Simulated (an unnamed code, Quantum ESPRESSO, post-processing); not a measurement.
# 1T-SiSTe, 1 layer in a field-effect set-up, part 4 of 7

How rigid are the bands of 1T-SiSTe, 1 layer under field-effect doping?

Quantum ESPRESSO 7.5; plane-wave DFT, PBE, GBRV ultrasoft pseudopotentials; geometry by the unnamed code with PAW datasets.

So far. Step 3 (SCF with pw.x: neutral sheet, no gate): The run needed 15 iterations to bring the estimated error under 1e-07 Ry. Step 6 (Band structure: neutral sheet, no gate): By band count these two levels touch or overlap: there is no gap, and they are no band edges.

**7. Self-consistent run: charge 0.0196 e against a gate**

gate = .true. adds a charged plate at zgate that balances tot_charge; a barrier (block_1 to block_2, block_height) keeps the electrons off it, and dipfield leaves the far side free of field. Negative tot_charge adds electrons. The total energies that the log prints beside a gate are not used here.

Input file g1.in:

```
&control
  prefix = 'g1'
  outdir = './out'
  pseudo_dir = './pseudo'
  calculation = 'scf'
  tprnfor = .true.
  tefield = .true.
  dipfield = .true.
  gate = .true.
/
&system
  ibrav = 0
  nat = 3
  ntyp = 3
  ecutwfc = 40
  ecutrho = 200
  occupations = 'smearing'
  smearing = 'fd'
  degauss = 0.004
  edir = 3
  emaxpos = 0.226636
  eopreg = 0.01
  eamp = 0.0
  zgate = 0.238636
  block = .true.
  block_1 = 0.156348
  block_2 = 0.320925
  block_height = 2.0
  tot_charge = 0.0196
  nbnd = 14
/
&electrons
  conv_thr = 1e-07
  mixing_beta = 0.4
  electron_maxstep = 120
  mixing_mode = 'local-TF'
  startingpot = 'file'
/
ATOMIC_SPECIES
  Te  127.6000  te_pbe_v1.uspp.F.UPF
  Si  28.0850  si_pbe_v1.uspp.F.UPF
  S   32.0600  s_pbe_v1.4.uspp.F.UPF
CELL_PARAMETERS angstrom
  3.52576029905398 0.00000000000000 -0.00000000000000
  -1.76288014952699 3.05339798663537 -0.00000000000000
  -0.00000000000000 -0.00000000000000 24.30477884860000
ATOMIC_POSITIONS crystal
  Te  0.666666666667 0.333333333333 0.437866142555
  Si  -0.000000000000 0.000000000000 0.510736293394
  S   0.333333333333 0.666666666667 0.562011206552
K_POINTS automatic
  12 12 1 0 0 0
```

On the command line:

```sh
cp -r out/g0.save out/g1.save
OMP_NUM_THREADS=1 mpirun -n 4 pw.x -nk 4 -in g1.in > g1.out
```

Output:

```text
[banner, memory and clock lines left out]
Program PWSCF v.7.5 starts
[citation notice left out]

[...]
Message from routine setup:
[...]
bravais-lattice index     =            0
     lattice parameter (alat)  =       6.6627  a.u.
     unit-cell volume          =    1765.7307 (a.u.)^3
     number of atoms/cell      =            3
     number of atomic types    =            3
     number of electrons       =        15.98
     number of Kohn-Sham states=           14
     kinetic-energy cutoff     =      40.0000  Ry
     charge density cutoff     =     200.0000  Ry
     scf convergence threshold =      1.0E-07
     mixing beta               =       0.4000
     number of iterations used =            8  local-TF  mixing
     Exchange-correlation=  SLA  PW   PBX  PBC
                           (   1   4   3   4   0   0   0)

[...]
PseudoPot. # 1 for Te read from file:
     ./pseudo/te_pbe_v1.uspp.F.UPF
     Pseudo is Ultrasoft + core correction, Zval =  6.0
     Generated by new atomic code, or converted to UPF format
     Using radial grid of  891 points,  5 beta functions with:
                l(1) =   0
                l(2) =   0
                l(3) =   1
                l(4) =   1
                l(5) =   2
     Q(r) pseudized with  6 coefficients,  rinner =    1.800   1.800   1.800
                                                       1.800   1.800

     PseudoPot. # 2 for Si read from file:
     ./pseudo/si_pbe_v1.uspp.F.UPF
     Pseudo is Ultrasoft + core correction, Zval =  4.0
     Generated by new atomic code, or converted to UPF format
     Using radial grid of  899 points,  6 beta functions with:
                l(1) =   0
                l(2) =   0
                l(3) =   1
                l(4) =   1
                l(5) =   2
                l(6) =   2
     Q(r) pseudized with  8 coefficients,  rinner =    0.900   0.900   0.900
                                                       0.900   0.900

     PseudoPot. # 3 for S  read from file:
     ./pseudo/s_pbe_v1.4.uspp.F.UPF
     Pseudo is Ultrasoft + core correction, Zval =  6.0
     Generated by new atomic code, or converted to UPF format
     Using radial grid of  907 points,  6 beta functions with:
                l(1) =   0
                l(2) =   0
                l(3) =   1
                l(4) =   1
                l(5) =   2
                l(6) =   2
     Q(r) pseudized with  8 coefficients,  rinner =    1.300   1.300   1.300
                                                       1.300   1.300

     atomic species   valence    mass     pseudopotential
     Te                6.00   127.60000     Te( 1.00)
     Si                4.00    28.08500     Si( 1.00)
     S                 6.00    32.06000     S ( 1.00)

      6 Sym. Ops. (no inversion) found

                                    s                        frac. trans.

      isym =  1     identity

 cryst.   s( 1) = (     1          0          0      )
                  (     0          1          0      )
                  (     0          0          1      )

 cart.    s( 1) = (  1.0000000  0.0000000  0.0000000 )
                  (  0.0000000  1.0000000  0.0000000 )
                  (  0.0000000  0.0000000  1.0000000 )

      isym =  2     120 deg rotation - cryst. axis [0,0,1]

 cryst.   s( 2) = (     0          1          0      )
                  (    -1         -1          0      )
                  (     0          0          1      )

 cart.    s( 2) = ( -0.5000000 -0.8660254  0.0000000 )
                  (  0.8660254 -0.5000000  0.0000000 )
                  (  0.0000000  0.0000000  1.0000000 )

      isym =  3     120 deg rotation - cryst. axis [0,0,-1]

 cryst.   s( 3) = (    -1         -1          0      )
                  (     1          0          0      )
                  (     0          0          1      )

 cart.    s( 3) = ( -0.5000000  0.8660254  0.0000000 )
                  ( -0.8660254 -0.5000000  0.0000000 )
                  (  0.0000000  0.0000000  1.0000000 )

      isym =  4     inv. 180 deg rotation - cart. axis [1,0,0]

 cryst.   s( 4) = (    -1          0          0      )
                  (     1          1          0      )
                  (     0          0          1      )

 cart.    s( 4) = ( -1.0000000  0.0000000  0.0000000 )
                  (  0.0000000  1.0000000  0.0000000 )
                  (  0.0000000  0.0000000  1.0000000 )

      isym =  5     inv. 180 deg rotation - cryst. axis [0,1,0]

 cryst.   s( 5) = (     1          1          0      )
                  (     0         -1          0      )
                  (     0          0          1      )

 cart.    s( 5) = (  0.5000000  0.8660254  0.0000000 )
                  (  0.8660254 -0.5000000  0.0000000 )
                  (  0.0000000  0.0000000  1.0000000 )

      isym =  6     inv. 180 deg rotation - cryst. axis [1,1,0]

 cryst.   s( 6) = (     0         -1          0      )
                  (    -1          0          0      )
                  (     0          0          1      )

 cart.    s( 6) = (  0.5000000 -0.8660254  0.0000000 )
                  ( -0.8660254 -0.5000000  0.0000000 )
                  (  0.0000000  0.0000000  1.0000000 )

[...]
number of k points=    19  Fermi-Dirac smearing, width (Ry)=  0.0040
[...]
Dense  grid:    84081 G-vectors     FFT dimensions: (  30,  30, 216)

     Smooth grid:    60551 G-vectors     FFT dimensions: (  27,  27, 192)

[...]
------------------
[...]
negative rho (up, down):  2.013E-04 0.000E+00

[...]
Dipole               -0.0183 Ry au,         -0.0466 Debye
[...]
total energy              =     -59.42444913 Ry
     estimated scf accuracy    <       0.00013335 Ry

     iteration #  6     ecut=    40.00 Ry     beta= 0.40
[...]
[...]
------------------
[...]
negative rho (up, down):  1.946E-04 0.000E+00

[...]
Dipole               -0.0216 Ry au,         -0.0549 Debye
[...]
total energy              =     -59.42445318 Ry
     estimated scf accuracy    <       0.00006571 Ry

[...]
iteration # 10     ecut=    40.00 Ry     beta= 0.40
[...]
[...]
------------------
[...]
negative rho (up, down):  5.476E-04 0.000E+00

[...]
Dipole                0.0292 Ry au,          0.0743 Debye
[...]
total energy              =     -59.42445582 Ry
     estimated scf accuracy    <       0.00000093 Ry

     iteration # 11     ecut=    40.00 Ry     beta= 0.40
[...]
[...]
------------------
[...]
negative rho (up, down):  5.621E-04 0.000E+00

[...]
Dipole                0.0296 Ry au,          0.0753 Debye
[...]
total energy              =     -59.42445616 Ry
     estimated scf accuracy    <       0.00000042 Ry

     iteration # 12     ecut=    40.00 Ry     beta= 0.40
[...]
[...]
------------------
[...]
negative rho (up, down):  5.679E-04 0.000E+00

[...]
Dipole                0.0299 Ry au,          0.0760 Debye
[...]
total energy              =     -59.42445621 Ry
     estimated scf accuracy    <       0.00000013 Ry

     iteration # 13     ecut=    40.00 Ry     beta= 0.40
[...]
[...]
------------------
[...]
negative rho (up, down):  5.687E-04 0.000E+00

[...]
Dipole                0.0301 Ry au,          0.0766 Debye
[...]
End of self-consistent calculation

          k = 0.0000 0.0000 0.0000 (  7629 PWs)   bands (ev):

   -17.1404 -14.7009  -8.6295  -4.3841  -4.3472  -4.3472  -1.3637  -1.3637
    -0.9642   1.5867   1.5867   1.8084   2.6514   3.1538

     occupation numbers
     1.0000   1.0000   1.0000   1.0000   1.0000   1.0000   0.0001   0.0001
     0.0000   0.0000   0.0000   0.0000   0.0000   0.0000

          k = 0.0000 0.0962 0.0000 (  7577 PWs)   bands (ev):

   -17.0569 -14.6210  -8.5937  -4.9319  -4.4964  -4.3360  -2.1531  -1.4416
    -0.4809   1.3304   1.7183   2.2179   2.8169   3.2885

     occupation numbers
     1.0000   1.0000   1.0000   1.0000   1.0000   1.0000   0.9918   0.0003
     0.0000   0.0000   0.0000   0.0000   0.0000   0.0000

[...]
the Fermi energy is    -1.8922 ev

!    total energy              =     -59.42445623 Ry
     estimated scf accuracy    <       0.00000002 Ry
     smearing contrib. (-TS)   =      -0.00084834 Ry
     internal energy E=F+TS    =     -59.42360789 Ry

     The total energy is F=E-TS. E is the sum of the following terms:
     one-electron contribution =    -395.50068091 Ry
     hartree contribution      =     200.41924666 Ry
     xc contribution           =     -27.19657376 Ry
     ewald contribution        =     161.95233983 Ry
     electric field correction =       0.00000647 Ry
     gate field correction     =       0.90205382 Ry

     convergence has been achieved in  13 iterations

     negative rho (up, down):  5.687E-04 0.000E+00

     Forces acting on atoms (cartesian axes, Ry/au):

     atom    1 type  1   force =     0.00000000   -0.00000000    0.00051985
     atom    2 type  2   force =     0.00000000   -0.00000000   -0.00056061
     atom    3 type  3   force =     0.00000000    0.00000000    0.00004075
     The non-local contrib.  to forces
     atom    1 type  1   force =     0.00000000    0.00000000   -0.03822570
     atom    2 type  2   force =     0.00000000    0.00000000    0.11618741
     atom    3 type  3   force =     0.00000000    0.00000000   -0.27895589
     The ionic contribution  to forces
     atom    1 type  1   force =    -0.00000000    0.00000000  -14.92961852
     atom    2 type  2   force =    -0.00000000    0.00000000    0.54023993
     atom    3 type  3   force =     0.00000000   -0.00000000   14.38937859
     The local contribution  to forces
     atom    1 type  1   force =    -0.00000000    0.00000000   15.01144962
     atom    2 type  2   force =     0.00000000    0.00000000   -0.63420066
     atom    3 type  3   force =     0.00000000   -0.00000000  -14.10811812
     The core correction contribution to forces
     atom    1 type  1   force =     0.00000000   -0.00000000   -0.01671059
     atom    2 type  2   force =    -0.00000000    0.00000000   -0.00847445
     atom    3 type  3   force =    -0.00000000    0.00000000    0.01499246
     The Hubbard contrib.    to forces
     atom    1 type  1   force =     0.00000000    0.00000000    0.00000000
     atom    2 type  2   force =     0.00000000    0.00000000    0.00000000
     atom    3 type  3   force =     0.00000000    0.00000000    0.00000000
     The SCF correction term to forces
     atom    1 type  1   force =    -0.00000000   -0.00000000    0.00029735
     atom    2 type  2   force =    -0.00000001   -0.00000000    0.00005871
     atom    3 type  3   force =    -0.00000000   -0.00000000   -0.00012826

     Gate contribution to forces:
     atom    1 type  1   force =    -0.00000000   -0.00000000   -0.02312318
     atom    2 type  2   force =    -0.00000000   -0.00000000   -0.01168062
     atom    3 type  3   force =    -0.00000000   -0.00000000   -0.01357891

     Total force =     0.000766     Total SCF correction =     0.000329
     SCF correction compared to forces is large: reduce conv_thr to get better values

[...]
```

Numbers from this step:

* Fermi energy: -1.892 eV

The run needed 13 iterations to bring the estimated error under 1e-07 Ry.

**8. Density by pp.x**

Input file g1.rho.in:

```
&inputpp
  prefix = 'g1'
  outdir = './out'
  filplot = 'g1.rho.dat'
  plot_num = 0
/
```

On the command line:

```sh
OMP_NUM_THREADS=1 mpirun -n 4 pp.x -in g1.rho.in > g1.rho.out
```

Numbers from this step:

* electrons by integration: 15.98 e

The density integrates to 15.980 electrons, as the 15.98 of the input ask.

**9. Electrostatic potential**

The potential should show the barrier, the kink at the plate, the step of the dipole correction and a flat far side.

Input file g1.pot.in:

```
&inputpp
  prefix = 'g1'
  outdir = './out'
  filplot = 'g1.pot.dat'
  plot_num = 11
/
```

On the command line:

```sh
OMP_NUM_THREADS=1 mpirun -n 4 pp.x -in g1.pot.in > g1.pot.out
```

Output:

```text
[banner, memory and clock lines left out]
Program POST-PROC v.7.5 starts
[citation notice left out]

[...]
./out/g1.save/

[...]
negative rho (up, down):  5.687E-04 0.000E+00

     Adding external electric field

     Computed dipole along edir(3) :
        Dipole                0.0301 Ry au,          0.0766 Debye
        Dipole field          0.0002 Ry au,

        Potential amp.       -0.0195 Ry
        Total length         45.4701 bohr

     Calling punch_plot, plot_num =  11

     Adding external electric field

     Computed dipole along edir(3) :
        Dipole                0.0301 Ry au,          0.0766 Debye
        Dipole field          0.0002 Ry au,

        Potential amp.       -0.0195 Ry
        Total length         45.4701 bohr

     Writing data to file  g1.pot.dat
     Message from routine chdens:
     namelist plot not found or invalid, exiting
```

Electrostatic potential energy of an electron, with the sawtooth; zero at the Fermi level. Potential energy, planar mean against z:

z (Å), potential energy, planar mean (eV) and a bar from the least value:
```
        0        5.1 ##########
        1        5.1 ##########
        2        5.1 ##########
        3        5.1 ##########
        4       27.0 ##########################
        5       32.3 ##############################
        6       32.5 ##############################
        7       32.2 ##############################
        8        4.6 #########
        9        3.8 #########
       10        5.2 ##########
       11       14.6 #################
       12       -6.8 #
       13       -7.6 
       14       -7.0 
       15        4.4 #########
       16        5.1 #########
       17        5.1 ##########
       18        5.1 ##########
       19        5.1 ##########
       20        5.1 ##########
       21        5.1 ##########
       22        5.1 ##########
       23        5.1 ##########
       24        5.1 ##########
```

**10. Induced charge**

The planar mean by z:

z (Å), planar mean (e/Å³) and a bar from the least value:
```
        4    0.00000 #########################
        5    0.00000 #########################
        6   -0.00001 #########################
        7   -0.00010 #######################
        8   -0.00056 ###########
        9   -0.00098 
       10    0.00008 ###########################
       11   -0.00024 ###################
       12    0.00019 ##############################
       13   -0.00007 #######################
       14   -0.00004 ########################
       15    0.00002 ##########################
       16    0.00000 #########################
       17    0.00000 #########################
       18    0.00000 #########################
```

Table of running integral, electrons below z by z:

| z (Å) | running integral, electrons below z (e/Å²) |
| --- | --- |
| 5 | -1.3e-7 |
| 6 | -2.3e-6 |
| 7 | -4.0e-5 |
| 8 | -3.9e-4 |
| 9 | -0.00119 |
| 10 | -0.00174 |
| 11 | -0.00182 |
| 12 | -0.00176 |
| 13 | -0.00181 |
| 14 | -0.00185 |
| 15 | -0.00183 |
| 16 | -0.00182 |
| 17 | -0.00182 |
| 18 | -0.00182 |
| 19 | -0.00182 |
| 20 | -0.00182 |
| 21 | -0.00182 |
| 22 | -0.00182 |
| 23 | -0.00182 |
| 24 | -0.00182 |

[end of part 4 of 7]

[Logs are printed without paths, hosts, clocks, repeated set-up lines and the standing remarks that a program may print on its own settings, such as how far it seeks lower states.]

[Hosts, paths, dates, database ids (printed as entryN), source tags and the programs' standing remarks are cut or masked in the printed files.]

[Maps of the electrostatic potential energy from the unnamed code leave out the sawtooth potential of an applied field or a dipole correction, so their vacuum need not be flat; planar profiles and work functions include it.]
